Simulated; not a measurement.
# Simulated STM of Cu(533), part 3 of 3

Wanted: filled- and empty-state images of Cu(533).

Plane-wave DFT, PBE, built-in PAW (the session's first sound run).

So far, work function, upper face (eV): step 2 (relaxation, PBE) 4.60; step 3 (band densities for the images, PBE) 4.60; step 4 (another functional: hamiltonian.xc = "r2scan") 4.61.

### Step 5. Another functional: hamiltonian.xc = "lda"

This step: plane-wave DFT, LDA, built-in PAW; Tersoff-Hamann images, but for the change named below.

The geometry is kept and the functional is LDA; other changes against the main runs: but for the change named below files.

File input.yaml:

```yaml
crystal:
  lattice:
    - [2.55265548, 0.0, 0.0]
    - [-1.27632774, 8.36944069, 0.0]
    - [0.0, 0.0, 22.505198389]
  atoms:
    - { symbol: Cu, position: [0.11627907, 0.23255814, 0.3776905163] }
    - { symbol: Cu, position: [0.488372095, 0.97674419, 0.4021524131] }
    - { symbol: Cu, position: [0.860465115, 0.72093023, 0.4266143098] }
    - { symbol: Cu, position: [0.2340053335, 0.4672584666, 0.4468546497] }
    - { symbol: Cu, position: [0.6073913531, 0.2138946521, 0.4736374637] }
    - { symbol: Cu, position: [0.9761234136, 0.9517513645, 0.4992208243] }
    - { symbol: Cu, position: [0.3449698509, 0.6897284338, 0.5230276947] }
    - { symbol: Cu, position: [0.7180274099, 0.435788414, 0.550208188] }
    - { symbol: Cu, position: [0.0911874484, 0.181278874, 0.5713394768] }
    - { symbol: Cu, position: [0.465203897, 0.9293330856, 0.59690111] }
    - { symbol: Cu, position: [0.8391459386, 0.6772794362, 0.6172835935] }
kpoints:
  mp_grid: { grid: [24, 8, 1] }
hamiltonian:
  xc: lda
scf:
  occupations: { method: fermi_dirac, width: 0.05 }
  convergence: { dr2_threshold: 1.0e-09 }
  n_extra_bands: 23
efield:
  axis: 3
  dipole_correction: true
  ramp_position: 0.97
  ramp_width: 0.06
output:
  band_densities: [{ e_range: [-0.5, 0] }, { e_range: [0, 0.5] }]
  write_potential: true
  write_density: true
  volumetric_format: npy
```

Launch:

```
$ dft run input.yaml --threads 4 --pin off --max-ram 12288MiB --backend cpu --events-out ev --progress --plain --runs-dir out
```

Numbers of over 12 decimals in the logs are rounded to 6 here.

The log of the run:

```text
[...]
Crystal: 11 atoms, lattice volume = 480.808 Å³
Basis set: ecut = 420 eV, 9437 PW (Γ)
Bands: 128, of which v1, the nominal top of the filled ones, is band 105 counted from 1 (104 counted from 0)
Symmetry: 1 space group operations
[...]
k-points: 98 of 192 (time reversal used)
[...]
SCF iter   1: F=—  HF=-72107.192940 eV  |F-HF|=—  |Δ(HF+E_count)|=         —  Δρ=1.15e-2  dr2=3.16e-1  ethr=1.77e-3  p=-0.003 e·Å  D=-1.04e-3 V/Å  ΔV_dip=0.02 eV  dr2_dipole=2.91e-4  V_vac-E_F(+/−)=4.95/4.93 eV  ⟨swp⟩=7.9  Hψ=55593  notcnv=0  defer=841
[...]
SCF iter  13: F=-72107.124776 eV  HF=-72107.124776 eV  |F-HF|=1.03e-9  |Δ(HF+E_count)|=   1.18e-9  Δρ=2.64e-7  dr2=3.85e-10  ethr=1.00e-12  p=-0.003 e·Å  D=-1.10e-3 V/Å  ΔV_dip=0.02 eV  dr2_dipole=2.05e-12  V_vac-E_F(+/−)=4.96/4.94 eV  ⟨swp⟩=2.9  Hψ=26408  notcnv=0
SCF 1 converged in 13 iterations: F = -72107.124776 eV  dr2 = 3.85e-10
[...]
SCF converged after 13 iterations
Free energy (F): -72107.124776 eV
[...]
Internal energy: -72107.089957 eV  (E = F + TS)
E sigma→0 (E₀):  -72107.107366 eV
Entropy (-TS):   -0.034819 eV (-3.165 meV/atom)
Fermi energy:    0.830758 eV
Dipole field:    D = -0.001098 V/Å  (p = -0.002917 e·Å, saw-weighted, corrected)
Work function:   Φ+ = 4.9610 eV   Φ− = 4.9363 eV
[...]
--- Band table (eV; the first three rows and the last of 98) ---
  k-point 0: bands = [... 101 lower, -0.6499, -0.6418, -0.5591, -0.5445, -0.1481, 0.6305, 1.3519, 1.4008, ... 19 higher]
  k-point 1: bands = [... 101 lower, -0.6407, -0.6203, -0.5532, -0.5378, -0.0593, 0.5178, 1.1738, 1.2811, ... 19 higher]
  k-point 2: bands = [... 101 lower, -0.6395, -0.5442, -0.5409, -0.5222, 0.1010, 0.3373, 0.7237, 1.2034, ... 19 higher]
  k-point 97: bands = [... 101 lower, 0.8575, 1.4368, 1.8318, 2.0135, 2.1321, 2.9159, 3.0229, 3.8689, ... 19 higher]
--- Band densities, each state counted as filled ---
  window                                       electrons  max residual (eV)  cut levels
  e_range: [-0.5, 0]                            1.781250             2.8e-6           0
  e_range: [0, 0.5]                             1.937500             6.4e-5           0
```

Elapsed: 6.2 min, on 4 threads of Arm Neoverse V1, shared host; peak memory 5.7 GiB.

This step gave:

```
energy at zero smearing        : -72107.1074 eV
work function, upper face      : 4.961 eV
work function, lower face      : 4.936 eV
dipole along the normal        : -0.002917 e·Å
decay constant at -0.5 V       : 1.233 Å⁻¹
decay constant at +0.5 V       : 1.143 Å⁻¹
step between the vacuum levels : 0.02471 eV
```

Tip height over the top atom over a1 and a2. Constant current at the density 1.767e-04 e/Å^3, sample bias -0.5 V.

Ten even steps from '0' (1.76 Å) to '9' (2.87 Å), each cell a mean:
```
555555566665555555
666667777777666666
888888888888888888
988888888888888999
999999999999999999
999999999999999999
999999999999999999
999999999999999999
888888888888888888
777777777777777777
555555555556666665
333333333333333333
111111111111111111
000000000000000000
000000000000000000
000000000000000000
000000000000000000
111111111111111111
111111111111111111
222222222222222222
333333333333333333
444444444444444444
```
Columns: a1 from 0 to 0.944; rows upwards: a2 from 0 to 0.967.

Tip height over the top atom over a1 and a2. Constant current at the density 3.189e-04 e/Å^3, sample bias +0.5 V.

Ten even steps from '0' (1.63 Å) to '9' (2.88 Å), each cell a mean:
```
777777777777777777
777777777777777777
888888888888888888
999999999999999999
999999999999999999
999999999999999999
999999999999999999
999999999999999999
888888888888888888
777777777777777777
555555555555555555
333333333333333333
111111111111111111
000000000000000000
000000000000000000
000000000000000000
000000000000000000
111111111111111111
222222222222222222
333333333333333333
444444445555444444
555566666666666555
```
Columns: a1 from 0 to 0.944; rows upwards: a2 from 0 to 0.967.

The work function comes to 4.96 eV, +0.36 eV from the first level.

### Step 6. A changed input

This step: plane-wave DFT, PBE, built-in PAW; Tersoff-Hamann images.

A run with a changed input: it repeats the earlier run that gave the images with kpoints.mp_grid.grid from [24, 8, 1] to [6, 2, 1]; its output block differs too.

Edit input.yaml of step 5 so:

```diff
@@ -18,5 +18,5 @@
 kpoints:
-  mp_grid: { grid: [24, 8, 1] }
+  mp_grid: { grid: [6, 2, 1] }
 hamiltonian:
-  xc: lda
+  xc: pbe
 scf:
```

The log of the run:

```text
[...]
Crystal: 11 atoms, lattice volume = 480.808 Å³
Basis set: ecut = 420 eV, 9437 PW (Γ)
Bands: 128, of which v1, the nominal top of the filled ones, is band 105 counted from 1 (104 counted from 0)
Symmetry: 1 space group operations
[...]
k-points: 8 of 12 (time reversal used)
[...]
SCF iter   1: F=—  HF=-72872.915100 eV  |F-HF|=—  |Δ(HF+E_count)|=         —  Δρ=1.84e-3  dr2=4.59e-2  ethr=1.77e-3  p=-0.003 e·Å  D=-1.04e-3 V/Å  ΔV_dip=0.02 eV  dr2_dipole=2.70e-4  V_vac-E_F(+/−)=4.56/4.53 eV  ⟨swp⟩=7.5  Hψ=4313  notcnv=0  defer=69
[...]
SCF iter  13: F=-72872.934408 eV  HF=-72872.934408 eV  |F-HF|=2.78e-9  |Δ(HF+E_count)|=   1.17e-8  Δρ=3.72e-7  dr2=5.18e-10  ethr=1.00e-12  p=-0.003 e·Å  D=-1.15e-3 V/Å  ΔV_dip=0.03 eV  dr2_dipole=1.63e-12  V_vac-E_F(+/−)=4.62/4.60 eV  ⟨swp⟩=16.8  Hψ=4561  notcnv=0
SCF 1 converged in 13 iterations: F = -72872.934408 eV  dr2 = 5.18e-10
[...]
SCF converged after 13 iterations
Free energy (F): -72872.934408 eV
[...]
Internal energy: -72872.895433 eV  (E = F + TS)
E sigma→0 (E₀):  -72872.914920 eV
Entropy (-TS):   -0.038975 eV (-3.543 meV/atom)
Fermi energy:    1.209917 eV
Dipole field:    D = -0.001148 V/Å  (p = -0.003051 e·Å, saw-weighted, corrected)
Work function:   Φ+ = 4.6233 eV   Φ− = 4.5974 eV
[...]
--- Band table (eV; the first three rows and the last of 8) ---
  k-point 0: bands = [... 101 lower, -0.2912, -0.2790, -0.1996, -0.1854, 0.2080, 0.9800, 1.6835, 1.7456, ... 19 higher]
  k-point 1: bands = [... 101 lower, -0.1748, -0.1683, -0.1442, -0.1429, 0.1486, 0.2864, 1.4596, 1.6305, ... 19 higher]
  k-point 2: bands = [... 101 lower, -0.2695, -0.1737, -0.0650, 0.3585, 0.9073, 1.7104, 2.5033, 2.8078, ... 19 higher]
  k-point 7: bands = [... 101 lower, 1.2077, 1.7823, 2.1684, 2.3588, 2.4809, 3.2667, 3.3614, 4.2324, ... 19 higher]
--- Band densities, each state counted as filled ---
  window                                       electrons  max residual (eV)  cut levels
  e_range: [-0.5, 0]                            2.500000             4.8e-6           0
  e_range: [0, 0.5]                             1.666667             3.2e-5           0
```

It took 22 s on 4 threads; peak memory 1.5 GiB.

```tsv
quantity	this run	earlier run	difference
work function, upper face (eV)	4.623	4.601	0.022
work function, lower face (eV)	4.597	4.577	0.020
dipole along the normal (e·Å)	-0.003051	-0.002867	-1.8e-4
decay constant at -0.5 V (Å⁻¹)	1.167	1.177	-0.011
corrugation at -0.5 V, setpoint from 2.5 Å (Å)	1.224	1.175	0.049
decay constant at +0.5 V (Å⁻¹)	1.082	1.088	-0.0062
```

What moves beyond 0.01 in its unit (for the dipole 0.5 % and 5e-5 e·Å, for corrugations under 0.1 Å a tenth of their size): corrugation at -0.5 V, setpoint from 2.5 Å (+0.0493 Å), dipole along the normal (-0.000184 e·Å), work function, upper face (+0.0218 eV), work function, lower face (+0.0202 eV) and decay constant at -0.5 V (-0.0106 Å⁻¹).

The change shows in the results, which are not taken further.

### Step 7. Varying the input

An input spoilt on purpose, to show how the run answers: it repeats the earlier run that gave the images with crystal.lattice to [[2.04212438, 0.0, 0.0], [-1.02106219, 6.69555255, 0.0], [0.0, 0.0, 18.00415871]], and scf.max_iter set to 75; its output block differs too.

The cell differs from the one that the last finished run ended in (a 2.553 → 2.042 Å, b 8.466 → 6.773 Å, c 22.505 → 18.004 Å).

Edit input.yaml of step 6 so:

```diff
@@ -2,5 +2,5 @@
   lattice:
-    - [2.55265548, 0.0, 0.0]
-    - [-1.27632774, 8.36944069, 0.0]
-    - [0.0, 0.0, 22.505198389]
+    - [2.04212438, 0.0, 0.0]
+    - [-1.02106219, 6.69555255, 0.0]
+    - [0.0, 0.0, 18.00415871]
   atoms:
@@ -18,3 +18,3 @@
 kpoints:
-  mp_grid: { grid: [6, 2, 1] }
+  mp_grid: { grid: [24, 8, 1] }
 hamiltonian:
@@ -25,2 +25,3 @@
   n_extra_bands: 23
+  max_iter: 75
 efield:
```

The log of the run:

```text
[...]
Crystal: 11 atoms, lattice volume = 246.174 Å³
Basis set: ecut = 420 eV, 4857 PW (Γ)
Bands: 128, of which v1, the nominal top of the filled ones, is band 105 counted from 1 (104 counted from 0)
Symmetry: 1 space group operations
[...]
k-points: 98 of 192 (time reversal used)
[...]
SCF iter   1: F=—  HF=-72833.130943 eV  |F-HF|=—  |Δ(HF+E_count)|=         —  Δρ=1.60e-2  dr2=3.90e0  ethr=1.77e-3  p=-0.004 e·Å  D=-2.88e-3 V/Å  ΔV_dip=0.05 eV  dr2_dipole=2.17e-3  V_vac-E_F(+/−)=3.11/3.06 eV  ⟨swp⟩=11.1  Hψ=76602  notcnv=0  defer=938
[...]
SCF iter  15: F=-72832.569129 eV  HF=-72832.569129 eV  |F-HF|=1.89e-10  |Δ(HF+E_count)|=  3.93e-10  Δρ=2.06e-7  dr2=1.24e-10  ethr=1.00e-12  p=-0.001 e·Å  D=-8.51e-4 V/Å  ΔV_dip=0.02 eV  dr2_dipole=1.13e-13  V_vac-E_F(+/−)=4.71/4.69 eV  ⟨swp⟩=2.6  Hψ=42373  notcnv=0
SCF 1 converged in 15 iterations: F = -72832.569129 eV  dr2 = 1.24e-10
[...]
SCF converged after 15 iterations
Free energy (F): -72832.569129 eV
[...]
Internal energy: -72832.547714 eV  (E = F + TS)
E sigma→0 (E₀):  -72832.558421 eV
Entropy (-TS):   -0.021415 eV (-1.947 meV/atom)
Fermi energy:    6.756455 eV
Dipole field:    D = -0.000852 V/Å  (p = -0.001159 e·Å, saw-weighted, corrected)
Work function:   Φ+ = 4.7060 eV   Φ− = 4.6906 eV
[...]
--- Band table (eV; the first three rows and the last of 98) ---
  k-point 0: bands = [... 101 lower, 4.5323, 4.5772, 4.7834, 4.7896, 4.8289, 5.9100, 6.7610, 7.1860, ... 19 higher]
  k-point 1: bands = [... 101 lower, 4.5355, 4.5788, 4.8049, 4.8443, 5.0289, 5.8320, 6.5308, 6.7813, ... 19 higher]
  k-point 2: bands = [... 101 lower, 4.5441, 4.5815, 4.8363, 4.8824, 5.3978, 5.7634, 6.0111, 6.3767, ... 19 higher]
  k-point 97: bands = [... 101 lower, 7.3559, 8.0763, 8.4993, 9.0150, 9.2083, 9.8631, 10.4264, 11.8574, ... 19 higher]
--- Band densities, each state counted as filled ---
  window                                       electrons  max residual (eV)  cut levels
  e_range: [-0.5, 0]                            1.416667             3.5e-6           0
  e_range: [0, 0.5]                             1.062500             4.1e-5           0
```

Wall time 4.6 min (4 threads); peak memory 3.1 GiB.

```tsv
quantity	this run	earlier run	difference
work function, upper face (eV)	4.706	4.601	0.10
dipole along the normal (e·Å)	-0.001159	-0.002867	0.0017
decay constant at -0.5 V (Å⁻¹)	1.173	1.177	-0.0042
corrugation at -0.5 V, setpoint from 2.5 Å (Å)	0.9574	1.175	-0.22
decay constant at +0.5 V (Å⁻¹)	1.147	1.088	0.059
corrugation at +0.5 V, setpoint from 2.5 Å (Å)	0.9987	1.286	-0.29
```

What moves beyond 0.01 in its unit (for the dipole 0.5 % and 5e-5 e·Å, for corrugations under 0.1 Å a tenth of their size): dipole along the normal (+0.00171 e·Å), corrugation at +0.5 V, setpoint from 2.5 Å (-0.288 Å), corrugation at -0.5 V, setpoint from 2.5 Å (-0.217 Å), work function, upper face (+0.105 eV) and decay constant at +0.5 V (+0.0592 Å⁻¹).

The fault (a lattice far too small) shows in the results, which are not taken further.

### Step 8. What came out

```yaml
work_function: 4.60 eV
filled_states_sample_bias_minus_0p1_v_setpoint_the_mean_density_at_2p5_a: corrugation 1.2 Å, highest over Cu
filled_states_sample_bias_minus_0p1_v_setpoint_the_mean_density_at_4_a: corrugation 1.0 Å, highest over Cu
filled_states_sample_bias_minus_0p5_v_setpoint_the_mean_density_at_2p5_a: corrugation 1.2 Å, highest over Cu
filled_states_sample_bias_minus_0p5_v_setpoint_the_mean_density_at_4_a: corrugation 1.00 Å, highest over Cu
filled_states_sample_bias_minus_1_v_setpoint_the_mean_density_at_2p5_a: corrugation 1.1 Å, highest over Cu
filled_states_sample_bias_minus_1_v_setpoint_the_mean_density_at_4_a: corrugation 0.85 Å, highest over Cu
empty_states_sample_bias_plus_0p1_v_setpoint_the_mean_density_at_2p5_a: corrugation 1.1 Å, highest over Cu
empty_states_sample_bias_plus_0p1_v_setpoint_the_mean_density_at_4_a: corrugation 1.00 Å, highest over Cu
empty_states_sample_bias_plus_0p5_v_setpoint_the_mean_density_at_2p5_a: corrugation 1.3 Å, highest over Cu
empty_states_sample_bias_plus_0p5_v_setpoint_the_mean_density_at_4_a: corrugation 1.1 Å, highest over Cu
empty_states_sample_bias_plus_1_v_setpoint_the_mean_density_at_2p5_a: corrugation 1.3 Å, highest over Cu
empty_states_sample_bias_plus_1_v_setpoint_the_mean_density_at_4_a: corrugation 0.99 Å, highest over Cu
```

In words: The bright spots lie over Cu in the filled states and over Cu in the empty states, with corrugations from 0.85 to 1.3 Å. Between 3 and 5 Å the density falls as exp(−2κz) with κ from 1.07 to 1.19 Å⁻¹, so the current drops by a factor of 8.5 to 11 per ångström. On this stepped face the corrugation is mostly the profile of the step. Windows of 0.1 eV or less hold few states of the mesh, so their images are sensitive to sampling. The Tersoff-Hamann model takes an s-wave tip and leaves out forces between tip and sample. Images nearer than 3 Å are at the edge of what it can describe. The in-plane cell was held at the value typed in, not relaxed.

[Logs are printed without paths, hosts, clocks, repeated set-up lines and the standing remarks that a program may print on its own settings, such as how far it seeks lower states.]

[Hosts, paths, dates, database ids (printed as entryN), source tags and the programs' standing remarks are cut or masked in the printed files.]
